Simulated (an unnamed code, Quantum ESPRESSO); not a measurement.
# Complex bands of SrTiO3, cubic perovskite type, lattice constant set to 3.881 Å, part 2 of 2

Aim: how fast states decay in the gap of SrTiO3, cubic perovskite type, lattice constant set to 3.881 Å.

Quantum ESPRESSO 7.5; plane-wave DFT, LDA, GBRV ultrasoft pseudopotentials; cross-check by the unnamed code with PAW datasets.

So far. Step 2 (Ground state): The run needed 11 iterations to bring the estimated error under 1e-09 Ry.

## 6. The same in the unnamed code

A second code with its own PAW datasets, on the same atoms.

Level of this step: plane-wave DFT, LDA, unnamed-code PAW (unnamed code).

Contents of input.yaml:

```yaml
crystal:
  lattice:
    - [3.881, 0.0, 0.0]
    - [0.0, 3.881, 0.0]
    - [0.0, 0.0, 3.881]
  atoms:
    - { symbol: Sr, position: [0.0, 0.0, 0.0] }
    - { symbol: O, position: [0.5, 0.5, 0.0] }
    - { symbol: Ti, position: [0.5, 0.5, 0.5] }
    - { symbol: O, position: [0.5, 0.0, 0.5] }
    - { symbol: O, position: [0.0, 0.5, 0.5] }
kpoints:
  mp_grid: { grid: [6, 6, 6] }
hamiltonian:
  xc: lda
scf:
  occupations: { method: fixed }
  convergence: { dr2_threshold: 1.0e-09 }
output:
  transmission:
    leads: [[0, 0]]
    kpoints: [[0, 0], [0.5, 0], [0.5, 0.5], [0.25, 0]]
    e_range: [-2.04, 4.93]
    de: 0.17
```

On the command line:

```bash
$ dft run input.yaml --threads 2 --pin off --max-ram 4096MiB --backend cpu --events-out ev --progress --plain --runs-dir out
```

The job ended after 17 s (2 threads of Intel Xeon Platinum 8559C (Emerald Rapids), shared host; peak memory 0.49 GiB; 22 s of CPU time).

Numbers from this step:

```
free energy                                      : -7569.4090 eV
gap by band count                                : 1.815 eV
symmetry operations                              : 48
slowest decay at the grid energy nearest mid-gap : 0.2414 Å⁻¹
peak of the smallest κ at the zone centre        : 0.2414 Å⁻¹
peak of the smallest κ at (1/2, 0)               : 0.2791 Å⁻¹
peak of the smallest κ at (1/2, 1/2)             : 0.3442 Å⁻¹
peak of the smallest κ at (1/4, 0)               : 0.2678 Å⁻¹
valence top, on the run's zero                   : 9.870 eV
```

K across = (0, 0) in the cell's reciprocal vectors; values within 0.0025 1/Å of each other count once, columns are sorted by size at each energy, a dash where no further value was kept. Im kz of the slowest decaying states against energy, zero at the highest filled level of the SCF mesh:

```
energy (eV)  decay 1 (Å⁻¹)  decay 2 (Å⁻¹)  decay 3 (Å⁻¹)
      -2.04          0.355          0.941           1.12
      -1.87          0.384          0.932           1.11
      -1.53          0.430          0.912           1.09
      -1.36          0.449          0.875          0.902
      -1.02          0.182          0.215          0.480
      -0.85          0.244          0.280          0.364
      -0.68          0.300          0.325          0.504
      -0.34          0.386          0.434          0.521
      -0.17          0.107          0.185          0.408
       0.00          0.147          0.226          0.426
       0.17          0.176          0.245          0.440
       0.34          0.198          0.254          0.452
       0.68          0.230          0.252          0.470
       0.85          0.241          0.245          0.476
       1.02          0.232          0.251          0.480
       1.36          0.190          0.265          0.485
       1.53          0.156          0.270          0.485
       1.87          0.276          0.482          0.542
       2.04          0.234          0.277          0.480
       2.21          0.277          0.461          0.476
       2.55          0.273          0.464          0.521
       2.72          0.269          0.457          0.513
       3.06          0.256          0.439          0.496
       3.23          0.248          0.428          0.485
       3.57          0.224          0.402          0.459
       3.74          0.209          0.386          0.443
       3.91         0.0867          0.189          0.368
       4.25          0.131          0.235          0.320
       4.42         0.0772          0.271          0.278
       4.76          0.264          0.274          0.344
       4.93          0.216          0.227          0.349
```

K across = (0, 0) in the cell's reciprocal vectors. The Re kz of states that move upwards by energy, zero at the highest filled level of the SCF mesh:

```
energy (eV)  channel 1 (Å⁻¹)  channel 2 (Å⁻¹)  channel 3 (Å⁻¹)  channel 4 (Å⁻¹)
      -2.04           -0.676           -0.496           -0.473           -0.473
      -1.70           -0.408           -0.404           -0.323           -0.323
      -1.36           -0.324           -0.194           -0.159           -0.159
      -1.02           -0.248                -                -                -
      -0.68           -0.576           -0.576           -0.165                -
      -0.34          -0.0220          -0.0220          -0.0104                -
       0.00                -                -                -                -
       0.34                -                -                -                -
       0.68                -                -                -                -
       1.02                -                -                -                -
       1.36                -                -                -                -
       1.87           0.0732           0.0732            0.307                -
       2.21            0.209            0.209                -                -
       2.55            0.303            0.303                -                -
       2.89            0.391            0.391                -                -
       3.23            0.484            0.484                -                -
       3.57            0.595            0.595                -                -
       3.91                -                -                -                -
       4.25                -                -                -                -
       4.59           0.0815                -                -                -
       4.93            0.192                -                -                -
```

K across = (1/2, 0) in the cell's reciprocal vectors; values within 0.0025 1/Å of each other count once, columns are sorted by size at each energy, a dash where no further value was kept. Im kz of the slowest decaying states against energy, zero at the highest filled level of the SCF mesh:

```
energy (eV)  decay 1 (Å⁻¹)  decay 2 (Å⁻¹)  decay 3 (Å⁻¹)
      -2.04          0.332          0.372          0.380
      -1.70          0.238          0.479           1.07
      -1.36          0.288          0.468          0.543
      -1.02          0.424          0.588          0.606
      -0.68         0.0666         0.0862          0.511
      -0.34          0.175          0.219          0.575
       0.00          0.176          0.225          0.267
       0.34          0.256          0.285          0.443
       0.68          0.278          0.285          0.561
       1.02          0.269          0.293          0.571
       1.36          0.234          0.302          0.572
       1.53          0.208          0.305          0.569
       1.87          0.115          0.308          0.560
       2.21          0.306          0.543          0.707
       2.55          0.301          0.518          0.705
       2.89          0.291          0.484          0.703
       3.23          0.275          0.435          0.704
       3.57          0.251          0.353          0.748
       3.91         0.0796          0.216          0.276
       4.25          0.157          0.238          0.420
       4.59          0.245          0.319          0.458
       4.93          0.337          0.377          0.470
```

K across = (1/2, 1/2) in the cell's reciprocal vectors; values within 0.0025 1/Å of each other count once, columns are sorted by size at each energy, a dash where no further value was kept. Im kz of the slowest decaying states against energy, zero at the highest filled level of the SCF mesh:

```
energy (eV)  decay 1 (Å⁻¹)  decay 2 (Å⁻¹)  decay 3 (Å⁻¹)
      -2.04          0.186          0.558           1.08
      -1.87          0.157          0.575           1.09
      -1.53          0.116          0.607           1.09
      -1.36          0.158          0.621           1.10
      -1.02          0.213          0.647           1.03
      -0.85          0.233          0.658          0.968
      -0.68          0.250          0.669          0.895
      -0.34          0.278          0.673          0.689
      -0.17          0.289          0.430          0.698
       0.00         0.0193         0.0667          0.299
       0.17          0.183          0.308          0.562
       0.34          0.254          0.315          0.702
       0.68          0.327          0.348          0.735
       0.85          0.332          0.383          0.742
       1.02          0.336          0.413          0.748
       1.36          0.341          0.462          0.758
       1.53          0.343          0.483          0.763
       1.87          0.344          0.517          0.772
       2.04          0.344          0.532          0.776
       2.21          0.343          0.545          0.780
       2.55          0.338          0.567          0.787
       2.72          0.335          0.576          0.738
       3.06          0.326          0.590          0.618
       3.23          0.321          0.551          0.596
       3.57          0.307          0.384          0.606
       3.74          0.256          0.298          0.610
       3.91          0.289          0.563          0.614
       4.25          0.266          0.272          0.622
       4.42          0.251          0.625          0.793
       4.76          0.199          0.216          0.394
       4.93          0.194          0.254          0.500
```

K across = (1/4, 0) in the cell's reciprocal vectors; values within 0.0025 1/Å of each other count once, columns are sorted by size at each energy, a dash where no further value was kept. Im kz of the slowest decaying states against energy, zero at the highest filled level of the SCF mesh:

```csv
energy (eV),decay 1 (Å⁻¹),decay 2 (Å⁻¹),decay 3 (Å⁻¹)
-2.04,0.293,0.345,0.603
-1.87,0.0178,0.0821,0.252
-1.70,0.0236,0.247,0.362
-1.53,0.179,0.182,0.333
-1.36,0.143,0.308,0.398
-1.02,0.0566,0.460,0.495
-0.85,0.441,0.499,0.532
-0.68,0.213,0.530,0.564
-0.51,0.0857,0.115,0.308
-0.34,0.145,0.188,0.366
-0.17,0.181,0.226,0.400
0.00,0.206,0.249,0.422
0.17,0.227,0.263,0.438
0.34,0.243,0.270,0.448
0.68,0.268,0.460,0.659
0.85,0.263,0.277,0.461
1.02,0.252,0.285,0.461
1.19,0.235,0.291,0.458
1.36,0.213,0.296,0.454
1.53,0.183,0.300,0.447
1.70,0.140,0.303,0.438
1.87,0.0585,0.305,0.427
2.04,0.306,0.412,0.688
2.21,0.307,0.394,0.688
2.55,0.310,0.340,0.685
2.72,0.293,0.321,0.664
2.89,0.200,0.356,0.392
3.06,0.251,0.331,0.390
3.23,0.255,0.410,0.595
3.40,0.249,0.422,0.660
3.57,0.239,0.429,0.643
3.74,0.225,0.431,0.626
3.91,0.0849,0.207,0.430
4.25,0.151,0.210,0.238
4.42,0.0974,0.259,0.282
4.59,0.296,0.318,0.401
4.76,0.326,0.348,0.386
4.93,0.351,0.368,0.375
```

## 7. By hand

T falls as exp(−2κd). With κ = 0.239 1/Å, 10 Å of barrier pass exp(−2 × 0.239 × 10) = 0.0085 of that channel, interfaces aside.

## 8. Outcome

| Item | Value |
| --- | --- |
| gap on the SCF mesh | 1.82 eV |
| smallest κ at mid-gap among the four k points, at the zone centre | 0.239 Å⁻¹ |
| peak of the smallest κ in the stop band at the zone centre | 0.242 Å⁻¹ |
| peak of the smallest κ in the stop band at (1/2, 0) | 0.279 Å⁻¹ |
| peak of the smallest κ in the stop band at (1/2, 1/2) | 0.345 Å⁻¹ |
| peak of the smallest κ in the stop band at (1/4, 0) | 0.268 Å⁻¹ |
| energy of the peak at the zone centre, over the highest filled level | 0.85 eV |
| peak at the zone centre by the unnamed code | 0.241 Å⁻¹ |

With a gap of 1.82 eV on the mesh, the smallest κ at mid-gap among the four k points, at the zone centre is 0.239 Å⁻¹ (LDA, GBRV ultrasoft). For a barrier with the Fermi level at mid-gap the slowest state found, at the zone centre, loses a factor of ten in probability every 4.8 Å or so. Stop bands away from the zone centre are mostly wider than the gap, so their peaks can lie above the conduction bottom. At the zone centre pwcond's peak is 0.242 and the unnamed code's 0.241 1/Å, 0 % apart. A semilocal gap is too small, often by a third to a half and by more in narrow-gap crystals, so real barriers decay faster. Spin-orbit coupling is left out; depending on the atoms that carry the levels of interest, it can split and shift them by tens to hundreds of meV.

[Logs are printed without paths, hosts, clocks, repeated set-up lines and the standing remarks that a program may print on its own settings, such as how far it seeks lower states.]

[Hosts, paths, dates, database ids (printed as entryN), source tags and the programs' standing remarks are cut or masked in the printed files.]

[Maps of the electrostatic potential energy from the unnamed code leave out the sawtooth potential of an applied field or a dipole correction, so their vacuum need not be flat; planar profiles and work functions include it.]
